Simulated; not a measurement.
**What other settings do to the phonons of PtC (model cell, started as zinc blende)**

Aim: a phonon run on PtC (model cell, started as zinc blende) at the usual settings, then tests of other inputs against it.

Method: DFT PBE, scalar-relativistic, plane waves, PAW.

Most raw output is cut from this account.

The structure was built from a prototype and need not be the compound's stable phase.

**1. The starting structure**

Symmetry: F-43m, No. 216, cubic system. Conventional cell: a = 4.718 Å, b = 4.718 Å, c = 4.718 Å, α = 90.00°, β = 90.00°, γ = 90.00°. Pt has 4 C at 2.04 Å nearest. Nearest to C lie 4 Pt at 2.04 Å. Farther neighbours are not listed.

**2. Zone-centre response**

The cell comes from relaxations at this level that are not shown. The zone centre comes first: it holds the modes that light can see, as far as symmetry allows. No field response is asked, since the mesh shows no gap.

Input file input.yaml:

```yaml
crystal:
  lattice:
    - [0.0, 2.3587990055, 2.3587990055]
    - [2.3587990055, 0.0, 2.3587990055]
    - [2.3587990055, 2.3587990055, 0.0]
  atoms:
    - { symbol: Pt, position: [0.0, 0.0, 0.0] }
    - { symbol: C, position: [0.25, 0.25, 0.25] }
kpoints:
  mp_grid: { grid: [16, 16, 16] }
hamiltonian:
  xc: pbe
scf:
  occupations: { method: methfessel_paxton, width: 0.15 }
output:
  eigenvalues: true
phonons:
  method: dfpt
```

The run is started by

```console
$ dft run input.yaml --threads 4 --pin off --max-ram 7168MiB --backend cpu --events-out ev --progress --plain --runs-dir out
```

Wall time 15 s (4 threads of Arm Neoverse V1, shared host); peak memory 0.64 GiB; 43 s of CPU time.

Numbers from this step:

```yaml
volume_per_atom: 13.12 Å³
gap_on_the_k_mesh: 0 eV
sum_rule_residual_before_enforcement: 6.87e-5 eV/Å²
point_group: -43m
highest_optical_mode_at_the_zone_centre_no_lo_to_term: 536.6 cm⁻¹
lowest_optical_zone_centre_mode: 536.6 cm⁻¹
```

Patterns of degenerate modes are one choice out of their space. The modes at Γ (shares of kinetic energy by element, %):

| mode | frequency (cm⁻¹) | symmetry | Pt % | C % |
| --- | --- | --- | --- | --- |
| 1 | 0.0 | acoustic | 94 | 6 |
| 2 | 0.0 | acoustic | 94 | 6 |
| 3 | 0.0 | acoustic | 94 | 6 |
| 4 | 536.6 | T2 | 6 | 94 |
| 5 | 536.6 | T2 | 6 | 94 |
| 6 | 536.6 | T2 | 6 | 94 |

Displacements in mode 6 (536.6 cm⁻¹), the largest set to 1:
```
Pt1  0.00  0.00 -0.06
C2   0.00  0.00  1.00
```

Before it was imposed, the acoustic sum rule was missed by 6.9e-5 eV/Å². Small misses are needed for a sound result but don't prove that mesh and cutoff are converged. The lowest optical mode is real, 537 cm⁻¹.

**3. Response at finite wavevector**

Stability and thermal properties need the whole zone. Linear response on a 4×4×4 q mesh gives force constants as far as a supercell of that size would.

Changes to input.yaml since step 2:

```diff
@@ -18 +18,8 @@
   method: dfpt
+  qmesh: [4, 4, 4]
+  temperatures: { t_max: 1000, t_step: 50 }
+  qpath:
+    path:
+      - [[0.0, 0.0, 0.0], [-0.5, -0.5, 0.0], [-0.375, -0.375, 0.25]]
+      - [[-0.375, 0.0, 0.375], [0.0, 0.0, 0.0], [0.0, 0.0, 0.5], [-0.5, -0.25, 0.25], [-0.5, -0.5, 0.0]]
+    npoints: 10
```

It took 8 min on 4 threads; peak memory 3.6 GiB.

This step gave:

* sum-rule residual before enforcement: 6.58e-5 eV/Å²
* lowest frequency on the path: 0 cm⁻¹
* highest frequency on the path or at a solved wavevector: 611.9 cm⁻¹
* mean frequency: 303.5 cm⁻¹
* Debye temperature (second moment): 702 K
* logarithmic mean frequency: 198 cm⁻¹
* lowest mode on the q mesh (acoustic modes at Γ apart): 43.38 cm⁻¹
* zero-point energy per atom: 56.45 meV
* heat capacity at 300 K: 19.83 J/(mol atoms K)
* vibrational entropy at 300 K: 29.19 J/(mol atoms K)
* edges of the widest gap between branches, on path and mesh: 140, 438.1 cm⁻¹

Frequencies (cm⁻¹) solved at each irreducible wavevector; negative means imaginary. Frequencies by wavevector, by row:

| q in reciprocal lattice units | star | mode 1 | mode 2 | mode 3 | mode 4 | mode 5 | mode 6 |
| --- | --- | --- | --- | --- | --- | --- | --- |
| 0 0 0 | 1 | 0 | 0 | 0 | 536.6 | 536.6 | 536.6 |
| 0 0 0.25 | 8 | 44 | 44 | 108.9 | 523.7 | 523.7 | 571.7 |
| 0 0 -0.5 | 4 | 71.3 | 71.3 | 124.5 | 506.8 | 506.8 | 546.8 |
| 0 0.25 0.25 | 6 | 53.8 | 53.8 | 124.3 | 535.3 | 535.3 | 567.6 |
| 0 0.25 -0.5 | 24 | 54.9 | 71 | 131.2 | 476 | 500.1 | 578.9 |
| 0 0.25 -0.25 | 12 | 56 | 69.4 | 132.4 | 492.2 | 508.1 | 585.5 |
| 0 -0.5 -0.5 | 3 | 43.4 | 43.4 | 122.1 | 438.1 | 438.1 | 611.9 |
| 0.25 -0.5 -0.25 | 6 | 50.6 | 92.5 | 140 | 478.9 | 506.3 | 582.9 |

Symmetry leaves 8 wavevectors to solve. The lowest mode among them, the acoustic zeros apart, lies at q = (0, -0.5, -0.5) and is real, 43.4 cm⁻¹.

**4. Test: a larger cell**

The change under test: a larger cell. A larger cell should soften most modes. Against the base run the input also has a 2×2×2 q mesh and a cap on SCF iterations.

Changes to input.yaml since step 3:

```diff
@@ -2,5 +2,5 @@
   lattice:
-    - [0.0, 2.3587990055, 2.3587990055]
-    - [2.3587990055, 0.0, 2.3587990055]
-    - [2.3587990055, 2.3587990055, 0.0]
+    - [0.0, 2.5003269458, 2.5003269458]
+    - [2.5003269458, 0.0, 2.5003269458]
+    - [2.5003269458, 2.5003269458, 0.0]
   atoms:
@@ -14,2 +14,3 @@
   occupations: { method: methfessel_paxton, width: 0.15 }
+  max_iter: 70
 output:
@@ -18,3 +19,3 @@
   method: dfpt
-  qmesh: [4, 4, 4]
+  qmesh: [2, 2, 2]
   temperatures: { t_max: 1000, t_step: 50 }
```

It took 3.1 min on 4 threads; peak memory 1.4 GiB; 3.8 min of CPU time.

The run finished. A setting was moved off its sound value on purpose, so it serves as a test and not as the result.

The fault put into the input: a cell 6 % too long on each side.

**5. Test: cold smearing 0.2 eV**

The change under test: cold smearing 0.2 eV. Smearing changes how the states near the Fermi level or the gap screen a displacement. Against the base run the input also has a 2×2×2 q mesh.

input.yaml, the sections that differ from step 4:

```yaml
crystal:
  lattice:
    - [0.0, 2.3587990055, 2.3587990055]
    - [2.3587990055, 0.0, 2.3587990055]
    - [2.3587990055, 2.3587990055, 0.0]
  atoms:
    - { symbol: Pt, position: [0.0, 0.0, 0.0] }
    - { symbol: C, position: [0.25, 0.25, 0.25] }
scf:
  occupations: { method: cold, width: 0.2 }
# kpoints, hamiltonian, output, phonons: as in step 4
```

Wall time 3.8 min (4 threads); peak memory 1.2 GiB.

The run was cut off at the time limit after its SCF cycle had converged; no result of it is taken.

The program's message: “Warning: rende”

**6. Test: shifted k mesh**

The change under test: shifted k mesh. A shifted mesh samples other points and can lower the symmetry. Against the base run the input also has a 2×2×2 q mesh.

Changes to input.yaml since step 5:

```diff
@@ -9,3 +9,3 @@
 kpoints:
-  mp_grid: { grid: [16, 16, 16] }
+  mp_grid: { grid: [16, 16, 16], shift: [0.5, 0.5, 0.5] }
 hamiltonian:
@@ -13,3 +13,3 @@
 scf:
-  occupations: { method: cold, width: 0.2 }
+  occupations: { method: methfessel_paxton, width: 0.15 }
 output:
```

Wall time 3.6 min (4 threads); peak memory 2.2 GiB.

The run was cut off at the time limit after its SCF cycle had converged; no result of it is taken.

The program's message: “Warning: rende”

**7. Summary of results**

- highest optical mode at the zone centre (no LO-TO term), base: 537 cm⁻¹
- lowest optical zone-centre mode, base: 537 cm⁻¹

What this shows: With a larger cell the modes at Γ move by up to 201.1 cm⁻¹, and the result is not to be trusted. With cold smearing 0.2 eV the run was stopped at its time limit after 226 s, which says nothing on the setting. With shifted k mesh the run was stopped at its time limit after 218 s, which says nothing on the setting. With no gap, or one that is small against the smearing, the frequencies hang on the k mesh and the smearing, most of all near Kohn anomalies. Spin-orbit coupling is left out, which can matter for the heavy elements here. The starting cell was built on a prototype and not taken from a measurement, so the phase need not exist. These are harmonic frequencies at zero temperature: anharmonic shifts, linewidths and thermal expansion are left out.

[Logs are printed without paths, hosts, clocks, repeated set-up lines and the standing remarks that a program may print on its own settings, such as how far it seeks lower states.]

[Hosts, paths, dates, database ids (printed as entryN), source tags and the programs' standing remarks are cut or masked in the printed files.]
